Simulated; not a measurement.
# I(V) of Rh(111) + 1 layer Pd(111) / 5.0 Å vacuum / Rh(111), part 2 of 2

Aim: the current through Rh(111) + 1 layer Pd(111) / 5.0 Å vacuum / Rh(111) against voltage, with the density solved under bias.

unnamed code; plane-wave DFT, PBE, PAW files; density and current solved under bias between two reservoirs (Landauer), atoms on ideal sites; PAW set soft_1.

So far. Step 2 (Current against voltage): The biased cycles converged, and the potential of a lead differs from one period to the next by at most 27 meV, within some hundredths of an eV as wanted.

## 4. The same junction, with changed settings

A repeat with a changed input, to see how far the result depends on it.

This step: plane-wave DFT, PBE, PAW files; density and current solved under bias between two reservoirs (Landauer), atoms on ideal sites; changed: output.current_voltage.kmesh = [14, 14]; PAW set soft_1.

Input file input.yaml:

```yaml
crystal:
  lattice:
    - [2.6891977995, 0.0, 0.0]
    - [-1.3445988998, 2.3289136102, 0.0]
    - [0.0, 0.0, 69.5783877248]
  atoms:
    - { symbol: Rh, position: [0.0, 0.0, 0.1006059529] }
    - { symbol: Rh, position: [0.3333333333, 0.6666666667, 0.132163465] }
    - { symbol: Rh, position: [0.6666666667, 0.3333333333, 0.163720977] }
    - { symbol: Rh, position: [0.0, 0.0, 0.1952784891] }
    - { symbol: Rh, position: [0.3333333333, 0.6666666667, 0.2268360011] }
    - { symbol: Rh, position: [0.6666666667, 0.3333333333, 0.2583935132] }
    - { symbol: Rh, position: [0.0, 0.0, 0.2899510252] }
    - { symbol: Rh, position: [0.3333333333, 0.6666666667, 0.3215085372] }
    - { symbol: Rh, position: [0.6666666667, 0.3333333333, 0.3530660493] }
    - { symbol: Rh, position: [0.0, 0.0, 0.3846235613] }
    - { symbol: Rh, position: [0.3333333333, 0.6666666667, 0.4161810734] }
    - { symbol: Rh, position: [0.6666666667, 0.3333333333, 0.4477385854] }
    - { symbol: Pd, position: [0.0, 0.0, 0.4804000196] }
    - { symbol: Rh, position: [0.6666666667, 0.3333333333, 0.5522614146] }
    - { symbol: Rh, position: [0.0, 0.0, 0.5838189266] }
    - { symbol: Rh, position: [0.3333333333, 0.6666666667, 0.6153764387] }
    - { symbol: Rh, position: [0.6666666667, 0.3333333333, 0.6469339507] }
    - { symbol: Rh, position: [0.0, 0.0, 0.6784914628] }
    - { symbol: Rh, position: [0.3333333333, 0.6666666667, 0.7100489748] }
    - { symbol: Rh, position: [0.6666666667, 0.3333333333, 0.7416064868] }
    - { symbol: Rh, position: [0.0, 0.0, 0.7731639989] }
    - { symbol: Rh, position: [0.3333333333, 0.6666666667, 0.8047215109] }
    - { symbol: Rh, position: [0.6666666667, 0.3333333333, 0.836279023] }
    - { symbol: Rh, position: [0.0, 0.0, 0.867836535] }
    - { symbol: Rh, position: [0.3333333333, 0.6666666667, 0.8993940471] }
kpoints:
  mp_grid: { grid: [8, 8, 1] }
hamiltonian:
  xc: pbe
  pseudopotentials: { kind: paw, paw: { folder: soft_1 } }
scf:
  occupations: { method: fermi_dirac, width: 0.1 }
  max_iter: 80
output:
  current_voltage:
    leads: [[5, 6], [18, 19]]
    bias: [0.5, -0.5, 1.0, -1.0]
    kmesh: [14, 14]
    de: 0.036
    electrode_ends: [12, 13]
  write_potential: true
  write_density: true
  volumetric_format: npy
```

Run with:

```sh
> dft run input.yaml --threads 4 --pin off --max-ram 15360MiB --backend cpu --events-out ev --progress --plain --runs-dir out
```

Numbers of over 12 decimals in the logs are rounded to 6 here.

What it wrote:

```text
[...]
Crystal: 25 atoms, lattice volume = 435.763 Å³
Basis set: ecut = 420 eV, 8651 PW (Γ)
Bands: 256, of which v1, the nominal top of the filled ones, is band 213 counted from 1 (212 counted from 0)
Symmetry: 6 space group operations
[...]
k-points: 10 of 64 (time reversal used)
[...]
SCF iter   1: F=—  HF=-160660.694460 eV  |F-HF|=—  |Δ(HF+E_count)|=         —  Δρ=1.64e-1  dr2=2.83e3  ethr=3.10e-3  ⟨swp⟩=6.0  Hψ=9598  notcnv=0  defer=56
[...]
SCF iter  15: F=-160640.674155 eV  HF=-160640.674155 eV  |F-HF|=1.82e-8  |Δ(HF+E_count)|=   2.79e-8  Δρ=1.92e-6  dr2=1.94e-8  ethr=2.35e-11  ⟨swp⟩=12.3  Hψ=7876  notcnv=0
SCF 1 converged in 15 iterations: F = -160640.674155 eV  dr2 = 1.94e-8
[...]
bias +0 V, iteration  1: dr2 4.77e-2 eV, mean Fermi level 16.5872 eV
bias +0 V, iteration  2: dr2 2.78e-3 eV, mean Fermi level 16.5878 eV
bias +0 V, iteration  3: dr2 6.37e-4 eV, mean Fermi level 16.5865 eV
bias +0 V, iteration  4: dr2 2.48e-5 eV, mean Fermi level 16.5881 eV
bias +0 V, iteration  5: dr2 4.23e-6 eV, mean Fermi level 16.5888 eV
bias +0 V, iteration  6: dr2 4.17e-7 eV, mean Fermi level 16.5890 eV
bias +0 V, iteration  7: dr2 5.68e-8 eV, mean Fermi level 16.5890 eV
bias +0.5 V, iteration  1: dr2 2.61e3 eV, mean Fermi level 16.5720 eV
bias +0.5 V, iteration  2: dr2 5.54e2 eV, mean Fermi level 16.5900 eV
bias +0.5 V, iteration  3: dr2 7.90e-1 eV, mean Fermi level 16.5748 eV
bias +0.5 V, iteration  4: dr2 9.04e-2 eV, mean Fermi level 16.5803 eV
bias +0.5 V, iteration  5: dr2 6.17e-3 eV, mean Fermi level 16.5814 eV
bias +0.5 V, iteration  6: dr2 7.64e-5 eV, mean Fermi level 16.5816 eV
bias +0.5 V, iteration  7: dr2 2.77e-5 eV, mean Fermi level 16.5816 eV
bias +0.5 V, iteration  8: dr2 7.48e-5 eV, mean Fermi level 16.5816 eV
bias +0.5 V, iteration  9: dr2 3.11e-6 eV, mean Fermi level 16.5816 eV
bias +0.5 V, iteration 10: dr2 3.13e-6 eV, mean Fermi level 16.5816 eV
bias +0.5 V, iteration 11: dr2 4.12e-7 eV, mean Fermi level 16.5816 eV
bias +0.5 V, iteration 12: dr2 6.45e-9 eV, mean Fermi level 16.5816 eV
bias -0.5 V, iteration  1: dr2 8.77e-4 eV, mean Fermi level 16.5964 eV
bias -0.5 V, iteration  2: dr2 1.54e-4 eV, mean Fermi level 16.5963 eV
bias -0.5 V, iteration  3: dr2 2.57e-5 eV, mean Fermi level 16.5965 eV
bias -0.5 V, iteration  4: dr2 5.52e-7 eV, mean Fermi level 16.5964 eV
bias -0.5 V, iteration  5: dr2 6.15e-8 eV, mean Fermi level 16.5964 eV
bias +1 V, iteration  1: dr2 1.93e-2 eV, mean Fermi level 16.5740 eV
bias +1 V, iteration  2: dr2 2.59e-3 eV, mean Fermi level 16.5726 eV
bias +1 V, iteration  3: dr2 1.78e-4 eV, mean Fermi level 16.5720 eV
bias +1 V, iteration  4: dr2 3.04e-4 eV, mean Fermi level 16.5728 eV
bias +1 V, iteration  5: dr2 1.44e-5 eV, mean Fermi level 16.5724 eV
bias +1 V, iteration  6: dr2 3.14e-6 eV, mean Fermi level 16.5722 eV
bias +1 V, iteration  7: dr2 1.33e-7 eV, mean Fermi level 16.5722 eV
bias +1 V, iteration  8: dr2 5.45e-8 eV, mean Fermi level 16.5722 eV
bias -1 V, iteration  1: dr2 1.55e-1 eV, mean Fermi level 16.6062 eV
bias -1 V, iteration  2: dr2 1.80e-3 eV, mean Fermi level 16.6023 eV
bias -1 V, iteration  3: dr2 2.08e-3 eV, mean Fermi level 16.6024 eV
bias -1 V, iteration  4: dr2 2.84e-4 eV, mean Fermi level 16.6035 eV
bias -1 V, iteration  5: dr2 6.76e-6 eV, mean Fermi level 16.6027 eV
bias -1 V, iteration  6: dr2 3.39e-6 eV, mean Fermi level 16.6026 eV
bias -1 V, iteration  7: dr2 2.02e-7 eV, mean Fermi level 16.6026 eV
bias -1 V, iteration  8: dr2 1.28e-7 eV, mean Fermi level 16.6026 eV
bias -1 V, iteration  9: dr2 4.23e-9 eV, mean Fermi level 16.6026 eV
transmission: 106 of 1056 steps passed
transmission: 212 of 1056 steps passed
[...]
transmission: 1080 of 1080 steps passed
[...]
SCF converged after 15 iterations
Free energy (F): -160640.674155 eV
[...]
Internal energy: -160639.354851 eV  (E = F + TS)
E sigma→0 (E₀):  -160640.014503 eV
Entropy (-TS):   -1.319304 eV (-52.772 meV/atom)
Fermi energy:    16.586079 eV
[...]
--- Band table (eV; the first three rows and the last of 10) ---
  k-point 0: bands = [... 209 lower, 15.5666, 15.5903, 15.5903, 15.6401, 15.6401, 15.6668, 15.6668, 15.8113, ... 39 higher]
  k-point 1: bands = [... 209 lower, 15.3766, 15.4244, 15.4792, 15.5198, 15.5397, 15.5883, 15.6211, 15.6728, ... 39 higher]
  k-point 2: bands = [... 209 lower, 15.5488, 15.6151, 15.6259, 15.6636, 15.7505, 15.7714, 15.8775, 15.9080, ... 39 higher]
  k-point 9: bands = [... 209 lower, 16.7385, 16.7681, 16.7883, 16.8074, 16.9106, 16.9118, 16.9263, 16.9441, ... 39 higher]
--- Current–voltage curve ---
[...]
electrodes : end at 33.43 and 38.43 Å
  density    : 274 bands, filled at a thermal energy of 1.000e-1 eV; current at 300 K
[...]
-0.5    -2.6496e-6          -2.2035e-6           -2.6491e-6       8.7470e-9     -0.490          -7.17e-3           26.5   5
[...]
-1    -5.1068e-6          -4.2097e-6           -5.1062e-6       7.8968e-9     -0.977          -1.32e-2           26.4   9
  At 0 V the conductance is 4.7011e-6 S, 7.5062e13 S/m².
```

The job ended after 13 min (4 threads of Arm Neoverse V1, shared host; peak memory 3 GiB).

Residual by cycle:

cycle, log10 residual and a bar from the least value:
```
        1        3.5 ##############################
        2        2.0 ##########################
        4        1.5 #########################
        5        0.9 #######################
        6        0.7 ######################
        7        0.2 #####################
        9       -3.0 #############
       10       -3.0 #############
       11       -2.8 #############
       12       -3.5 ###########
       14       -7.0 ##
       15       -7.7
```

The run finished with changed settings (output.current_voltage.kmesh = [14, 14]); it serves as a test.

Side by side:

```
                                      quantity   this run  sound run  difference
                     conductance at 0 V (S/m²)   7.506e13   7.782e13     -2.8e12
              conductance at 0 V per cell (G₀)   0.060674   0.062904    -0.00223
                          current at 0.5 V (A)   2.276e-6   2.281e-6     -5.2e-9
                         current at -0.5 V (A)  -2.650e-6  -2.488e-6     -1.6e-7
                            current at 1 V (A)   3.929e-6   3.944e-6     -1.6e-8
                           current at -1 V (A)  -5.107e-6  -5.299e-6      1.9e-7
I/V at the lowest positive bias, per cell (G₀)   0.058742   0.058877     -1.3e-4
```

## 5. Outcome

```
conductance at 0 V        : 7.8e13 S/m²
current density at -1 V   : -8.46e13 A/m²
current density at -0.5 V : -3.97e13 A/m²
current density at 0.5 V  : 3.64e13 A/m²
current density at 1 V    : 6.30e13 A/m²
voltage drop at 1 V       : 0.983 V
```

What this shows: The junction passes 6.3e13 A/m² at 1 V and has a conductance of 7.8e13 S/m² at 0 V. With 0.063 G0 per surface cell the junction lies between tunnelling and contact. 98.3 % of the bias falls between the cuts in the two leads at 1 V, the rest at the reservoirs. From 0.5 to 1 V in size, I/V changes by a factor of 0.86 on the positive branch (near linear) and 1.1 on the negative one (near linear). At ±1 V the current is 1.3 times larger when the upper lead has the higher Fermi level, and the half mesh gives the same sense (1.4). On every other k-point the current differs by up to 5.2 % (at 1 V), a sign, though no proof, that the mesh serves. Pd(111) is compressed by 2.2 % in plane to fit Rh(111).

[Logs are printed without paths, hosts, clocks, repeated set-up lines and the standing remarks that a program may print on its own settings, such as how far it seeks lower states.]

[Hosts, paths, dates, database ids (printed as entryN), source tags and the programs' standing remarks are cut or masked in the printed files.]
